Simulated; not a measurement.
In doubt: masses and optical values from hybrid runs of this build are listed as unsure, which bears on the screening that GW takes from such a start.

Rows from a G0W0 calculation on AlIn5SbAs5 (zincblende [001] superlattice) (G0W0 on HSE06, plane waves, PAW; PAW set soft_1; 4×4×2 mesh, 829 empty bands, screening to 105 eV, PAW set soft_1 files), in eV. Spin-orbit coupling is left out.

```
row      Σx     Σc     Vxc     Z
  A  -15.48   0.67  -14.70  0.76
  B  -15.60   0.97  -14.47  0.76
  C  -10.75  -3.15  -13.91  0.78
  D   -6.57  -3.56   -9.98  0.77
  E   -6.51  -3.62   -9.98  0.77
  F  -15.98   1.05  -14.79  0.76
```

Question: Which rows are filled states and which are empty ones, and how can one tell?

Filled: A, B and F. Empty: C, D and E. The sign of Σc tells: for a filled state bare exchange, which holds its interaction with itself, lies below Vxc (Σx − Vxc is -0.8 eV or lower here) and screening gives part back as a positive Σc. For an empty state Σx lies above Vxc (+3.2 eV or more) and the Coulomb hole leaves Σc negative.

Run time: 6.2 min on 1 × NVIDIA H100 80GB HBM3 (shared by up to 6 runs) with 3 threads of AMD EPYC 7R13 (Zen 3), shared host (G0W0, HSE06, AlIn5SbAs5, 12 atoms, k-mesh 4×4×2, cutoff 420 eV, 829 empty bands, screening cutoff 105 eV, contour deformation).

[Paths, hosts, dates, memory and timing lines, banners, echoed tables and standing remarks are left out of the program output.]

[Logs are printed without paths, hosts, clocks, repeated set-up lines and the standing remarks that a program may print on its own settings, such as how far it seeks lower states.]

[Runs of the session that timed out or met a known fault of the program may be left out.]

[Cells called generated may have been cut or substituted from an entry of the Crystallography Open Database or the Materials Project.]

[Hosts, paths, dates, database ids (printed as entryN), source tags and the programs' standing remarks are cut or masked in the printed files.]
